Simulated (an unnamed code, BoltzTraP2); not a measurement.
# Band extrema and thermoelectric coefficients of Ba2SeO (invented, alpha-NaFeO2 type)

Wanted: the gap, valleys, effective masses and constant-relaxation-time transport of Ba2SeO (invented, alpha-NaFeO2 type).

Calculated with the unnamed code; DFT PBE, scalar-relativistic, plane waves, PAW.

Report form: the programs' logs are mostly left out.

### 1. The starting structure

Symmetry: R-3m, No. 166, trigonal system. The conventional cell has a = 4.299 Å, b = 4.299 Å, c = 21.062 Å, α = 90.00°, β = 90.00°, γ = 120.00°. Nearest to O lie 6 Ba at 3.04 Å. Se has 6 Ba at 3.04 Å nearest. Nearest to Ba lie 3 O at 3.04 Å and 3 Se at 3.04 Å. Farther neighbours and most contacts between anions are not listed.

### 2. A first look on a coarse mesh

A cheap first run: it tells metal from semiconductor and sets the mesh and the occupations of what follows.

File input.yaml:

```yaml
crystal:
  lattice:
    - [2.149605, 1.241075, 7.020579]
    - [-2.149605, 1.241075, 7.020579]
    - [0.0, -2.48215, 7.020579]
  atoms:
    - { symbol: O, position: [1.0, 0.0, 0.0] }
    - { symbol: Se, position: [0.5, 0.5, 0.5] }
    - { symbol: Ba, position: [0.25, 0.25, 0.25] }
    - { symbol: Ba, position: [0.75, 0.75, 0.75] }
kpoints:
  mp_grid: { grid: [6, 6, 6] }
hamiltonian:
  xc: pbe
scf:
  occupations: { method: gaussian, width: 0.1 }
output:
  forces: true
  stress: true
  eigenvalues: true
```

Started as:

```sh
dft run input.yaml --threads 2 --pin off --max-ram 5120MiB --backend cpu --events-out ev --progress --plain --runs-dir out
```

It took 2.5 s on 2 threads of Intel Xeon 6975P-C (Granite Rapids), shared host; peak memory 0.51 GiB.

Numbers from this step:

```
free energy                         : -17941.0382 eV
pressure                            : 4.152 GPa
energy per atom                     : -4485.2596 eV
volume per atom                     : 28.09 Å³
VBM k                               : 0, 0, 0
CBM k                               : 0, -0.5, -0.5
gap on the ground-state mesh        : 1.576 eV
direct gap on the ground-state mesh : 1.581 eV
```

Force by atom:

```
atom  x (eV/Å)  y (eV/Å)  z (eV/Å)  size
  O1      0.00      0.00      0.00  0.00
 Se2      0.00      0.00      0.00  0.00
 Ba3      0.00      0.00      2.89  2.89
 Ba4      0.00      0.00     -2.89  2.89
```

The cell starts compressed (4.2 GPa), and the mesh shows a gap of 1.58 eV.

### 3. Rough relaxation

The start is far from rest, so a rough relaxation on the coarse mesh comes first.

input.yaml: that of step 2 with these lines changed.

```diff
@@ -20 +20,6 @@
   eigenvalues: true
+relax:
+  adjacent_minimum: "off"
+  f_tol: 0.05
+  max_steps: 80
+  cell: { stress_tol: 0.5 }
```

Run time: 8.4 s. Hardware: 2 threads; peak memory 0.53 GiB.

Step by step:

| step | energy less that of the first step (eV) | largest force component (eV/Å) | pressure (GPa) | volume (Å³) |
| --- | --- | --- | --- | --- |
| 1 | 0.0000 | 2.8851 | 4.15 | 112.38 |
| 2 | -0.7424 | 0.7528 | 0.20 | 114.71 |
| 3 | -0.8076 | 0.0557 | -0.25 | 114.06 |
| 4 | -0.8100 | 0.0112 | -0.11 | 113.85 |
| 5* | -0.8113 | 0.0112 | -0.09 | 113.85 |

Relaxation steps marked * repeat the geometry before them on a plane-wave basis chosen anew for their cell, so energy and pressure can jump there.

Forces are held to the 12 operations that the run works with; a distortion that breaks them can't arise in this run.

```csv
"conventional cell, symmetrised",before,after,change
a (Å),4.299,4.279,-0.5 %
b (Å),4.299,4.279,-0.5 %
c (Å),21.062,21.542,+2.3 %
volume (Å³/atom),28.09,28.46,+1.3 %
```

The atoms that moved most (Å, as changes of fractional coordinates times the final cell):

| atom | dx | dy | dz | length |
| --- | --- | --- | --- | --- |
| Ba4 | 0.000 | 0.000 | -0.279 | 0.279 |
| Ba3 | 0.000 | 0.000 | 0.279 | 0.279 |

The relaxed structure:

```xyz
4
Lattice="2.1394 1.2352 7.1806 -2.1394 1.2352 7.1806 0.0000 -2.4703 7.1806" Properties=species:S:1:pos:R:3 pbc="T T T"
O     2.1394    1.2352    7.1806
Se    0.0000    0.0000   10.7709
Ba    0.0000    0.0000    5.6649
Ba    0.0000    0.0000   15.8770
```

Numbers from this step:

- free energy: -17941.8495 eV
- pressure: -0.09270 GPa
- energy per atom: -4485.4624 eV
- volume per atom: 28.46 Å³
- gap on the ground-state mesh: 1.784 eV
- direct gap on the ground-state mesh: 2.012 eV

The relaxation ends with a largest force component of 0.011 eV/Å and a pressure of -0.09 GPa.

### 4. Relaxation

Gaps and masses hang on the geometry, which is therefore relaxed at this level first.

File input.yaml:

```yaml
crystal:
  lattice:
    - [2.1393519054, 1.2351553985, 7.1806275971]
    - [-2.1393519054, 1.2351553985, 7.1806275971]
    - [0.0, -2.4703107969, 7.1806275971]
  atoms:
    - { symbol: O, position: [1.0, 0.0, 0.0] }
    - { symbol: Se, position: [0.5, 0.5, 0.5] }
    - { symbol: Ba, position: [0.2629707461, 0.2629707461, 0.2629707461] }
    - { symbol: Ba, position: [0.7370292539, 0.7370292539, 0.7370292539] }
kpoints:
  mp_grid: { grid: [9, 9, 9] }
hamiltonian:
  xc: pbe
scf:
  occupations: { method: gaussian, width: 0.02 }
output:
  forces: true
  stress: true
  eigenvalues: true
relax:
  adjacent_minimum: "off"
  f_tol: 0.005
  max_steps: 80
  cell: { stress_tol: 0.05 }
```

Run time: 20 s. Hardware: 2 threads; peak memory 0.64 GiB.

The steps of the relaxation:

| step | energy less that of the first step (eV) | largest force component (eV/Å) | pressure (GPa) | volume (Å³) |
| --- | --- | --- | --- | --- |
| 1 | 0.0000 | 0.0116 | -0.09 | 113.85 |
| 2 | 0.0000 | 0.0646 | 0.08 | 113.31 |
| 3 | -0.0004 | 0.0062 | 0.01 | 113.59 |
| 4 | -0.0004 | 0.0031 | 0.00 | 113.61 |
| 5* | -0.0003 | 0.0031 | -0.01 | 113.61 |

Relaxation steps marked * repeat the geometry before them on a plane-wave basis chosen anew for their cell, so energy and pressure can jump there. Relaxation step 2 was tried and not accepted.

Forces are held to the 12 operations that the run works with; a distortion that breaks them can't arise in this run.

```
conventional cell, symmetrised  before   after  change
                         a (Å)   4.279   4.281  +0.1 %
                         b (Å)   4.279   4.281  +0.1 %
                         c (Å)  21.542  21.472  -0.3 %
              volume (Å³/atom)   28.46   28.40  -0.2 %
```

Final coordinates:

```xyz
4
Lattice="2.1406 1.2359 7.1575 -2.1406 1.2359 7.1575 0.0000 -2.4717 7.1575" Properties=species:S:1:pos:R:3 pbc="T T T"
O     2.1406    1.2359    7.1575
Se    0.0000    0.0000   10.7362
Ba    0.0000    0.0000    5.6494
Ba    0.0000    0.0000   15.8230
```

This step gave:

```yaml
free_energy: -17941.8502 eV
pressure: -0.005118 GPa
energy_per_atom: -4485.4626 eV
volume_per_atom: 28.40 Å³
cbm_k: 0.1111, -0.4444, -0.4444
gap_on_the_ground_state_mesh: 1.823 eV
direct_gap_on_the_ground_state_mesh: 2.050 eV
```

### 5. Tight relaxation

The runs that follow take small differences, which need a base closer to rest than an ordinary relaxation gives.

File input.yaml:

```yaml
crystal:
  lattice:
    - [2.1405855767, 1.2358676589, 7.1574698824]
    - [-2.1405855767, 1.2358676589, 7.1574698824]
    - [0.0, -2.4717353178, 7.1574698824]
  atoms:
    - { symbol: O, position: [1.0, 0.0, 0.0] }
    - { symbol: Se, position: [0.5, 0.5, 0.5] }
    - { symbol: Ba, position: [0.263099385, 0.263099385, 0.263099385] }
    - { symbol: Ba, position: [0.736900615, 0.736900615, 0.736900615] }
kpoints:
  mp_grid: { grid: [9, 9, 9] }
hamiltonian:
  xc: pbe
scf:
  occupations: { method: fixed }
output:
  forces: true
  stress: true
  eigenvalues: true
relax:
  adjacent_minimum: "off"
  f_tol: 0.001
  max_steps: 60
  cell: { stress_tol: 0.01 }
```

Elapsed: 18 s, on 2 threads; peak memory 0.62 GiB; 35 s of CPU time.

Little changed from the start: no atom moved by 0.005 Å and no cell edge by 0.1 %.

This step gave:

* pressure: -0.001617 GPa
* gap on the ground-state mesh: 1.824 eV
* direct gap on the ground-state mesh: 2.051 eV

### 6. Bands over the whole zone

A mesh of 18×18×18 points at fixed density shows where the extrema lie and feeds the interpolation.

File input.yaml:

```yaml
crystal:
  lattice:
    - [2.1406771205, 1.2359205117, 7.15668661]
    - [-2.1406771205, 1.2359205117, 7.15668661]
    - [0.0, -2.4718410235, 7.15668661]
  atoms:
    - { symbol: O, position: [1.0, 0.0, 0.0] }
    - { symbol: Se, position: [0.5, 0.5, 0.5] }
    - { symbol: Ba, position: [0.2630849788, 0.2630849788, 0.2630849788] }
    - { symbol: Ba, position: [0.7369150212, 0.7369150212, 0.7369150212] }
kpoints:
  mp_grid: { grid: [9, 9, 9] }
  band_path:
    path:
      - [[0.0, 0.0, 0.0], [0.5, 0.5, 0.5], [0.81345107, 0.18654893, 0.5]]
      - [[0.5, -0.18654893, 0.18654893], [0.5, 0.0, 0.0], [0.0, 0.0, 0.0], [0.34327446, -0.34327446, 0.0]]
      - [[0.65672554, 0.0, 0.34327446], [0.5, 0.0, 0.5], [0.0, 0.0, 0.0]]
    npoints: 8
hamiltonian:
  xc: pbe
scf:
  occupations: { method: gaussian, width: 0.01 }
  n_extra_bands: 10
output:
  eigenvalues: true
  boltztrap: { nscf_kmesh: [18, 18, 18] }
checkpoint:
  read: start.run
  write: ck
  compress: false
  write_wavefunctions: false
  write_every: 100000
```

Run time: 22 s. Hardware: 2 threads; peak memory 1.2 GiB.

This step gave:

| Property | Result |
| --- | --- |
| free energy | -17941.8503 eV |

Electronic bands along the path, in eV, zero at the Fermi level of the run; v1 is the highest filled band, c1 the lowest empty one:

```
     point     v4     v3     v2     v1    c1    c2    c3    c4
         Γ  -2.38  -1.37  -0.91  -0.91  1.92  2.89  2.89  2.95
   halfway  -2.32  -1.76  -1.03  -1.03  2.13  2.90  3.08  3.08
         T  -2.25  -2.25  -1.16  -1.16  2.03  3.44  3.44  3.77
   halfway  -2.16  -1.63  -1.59  -1.37  1.76  2.44  3.49  4.03
        H2  -2.01  -1.87  -1.77  -1.67  2.42  3.03  3.42  4.54
jump to H0  -2.01  -1.87  -1.77  -1.67  2.42  3.03  3.42  4.54
   halfway  -2.19  -1.82  -1.57  -1.56  2.32  2.69  3.66  4.04
         L  -2.05  -2.03  -1.80  -1.39  1.91  2.23  3.78  4.59
   halfway  -2.19  -1.73  -1.64  -1.19  2.08  2.83  3.38  3.89
         Γ  -2.38  -1.37  -0.91  -0.91  1.92  2.89  2.89  2.95
   halfway  -2.01  -1.76  -1.74  -1.30  2.40  2.82  3.36  3.52
        S0  -2.03  -1.84  -1.82  -1.58  2.47  3.09  3.38  4.42
jump to S2  -2.03  -1.84  -1.82  -1.58  2.47  3.09  3.38  4.42
   halfway  -2.14  -1.62  -1.58  -1.55  1.42  3.65  3.83  4.64
         F  -2.27  -1.55  -1.40  -1.14  0.88  3.82  4.13  4.70
   halfway  -2.14  -1.91  -1.87  -1.30  2.03  2.95  3.57  3.76
         Γ  -2.38  -1.37  -0.91  -0.91  1.92  2.89  2.89  2.95
```

On this path the gap is indirect, 1.79 eV, with the valence top at Γ and the conduction bottom at F. The least direct gap is 2.01 eV.

### 7. Effective masses

The curvature is taken from levels at small steps around each extremum, in 13 directions and at two step lengths.

input.yaml, the sections that differ from step 6:

```yaml
kpoints:
  mp_grid: { grid: [9, 9, 9] }
output:
  eigenvalues: true
  eigenstates:
    kpoints:
      - [0.0, -0.5, -0.5]
      - [0.002725595, -0.502725595, -0.5]
      - [0.001573623, -0.498426377, -0.503147246]
      - [0.009112176, -0.490887824, -0.490887824]
      - [0.003040006, -0.500814567, -0.502225439]
      - [0.000814567, -0.503040006, -0.497774561]
      - [0.008370568, -0.495484005, -0.493556718]
      - [-0.004515995, -0.508370568, -0.506443282]
      [... 151 more points cut here ...]
# crystal, hamiltonian, scf, checkpoint: as in step 6
```

The job ended after 8.8 s (2 threads; peak memory 0.62 GiB; 17 s of CPU time).

This step gave:

```yaml
gap: 1.789 eV
least_direct_gap_at_the_extrema: 2.015 eV
```

Principal masses from central differences at 0.008 and 0.03 1/Å; none where several bands meet, where no mass tensor could be fitted or where the gap at the point is too small for a parabola. Band extrema:

```csv
band,point,k1,k2,k3,valleys in the zone,degeneracy,E - E_VBM (eV),direct gap there (eV),m1 (m_e),m2 (m_e),m3 (m_e),DOS mass of one valley (m_e),conductivity mass (m_e),non-parabolicity (1/eV)
conduction,F,0,-0.5,-0.5,3,1,1.789,2.015,0.319,0.395,1.41,0.562,0.47,-
valence,Γ,0,0,0,1,2,0,2.831,-,-,-,-,-,-
valence,F,0,-0.5,-0.5,3,1,-0.2262,2.015,-,-,-,-,-,-
```

Cartesian directions of the cell. Directional masses, by row:

```csv
band,point,branch from the edge,offset from the edge (eV),m along 100 (m_e),m along 010 (m_e),m along 001 (m_e),m along 110 (m_e),m along 101 (m_e),m along 011 (m_e),m along 111 (m_e)
conduction,F,1,0,0.555,0.372,0.53,0.679,0.918,0.539,1.22
valence,Γ,1,0,1.39,1.39,1.27,1.39,1.58,0.857,2.32
valence,Γ,2,0,0.292,0.292,1.27,0.292,0.45,0.586,0.349
valence,F,1,0,1.1,0.454,1.49,2.23,2.33,0.824,7.09
```

Band alignment, in eV, zero at the valence-band maximum:

|  | energy (eV) |
| --- | --- |
| conduction F | 1.79 |
| valence Γ | 0.00 |
| valence Γ | 0.00 |
| valence F | -0.23 |

The refined gap is 1.789 eV, 35 meV under the value on the ground-state mesh, which misses an extremum. Spin–orbit coupling is left out, and with these heavy atoms it can move the edges and change the masses.

(Part 1 of 2 ends here.)

[Launcher and loader lines and one remark on files are left out of these logs.]

[Logs are printed without paths, hosts, clocks, repeated set-up lines and the standing remarks that a program may print on its own settings, such as how far it seeks lower states.]

[Hosts, paths, dates, database ids (printed as entryN), source tags and the programs' standing remarks are cut or masked in the printed files.]
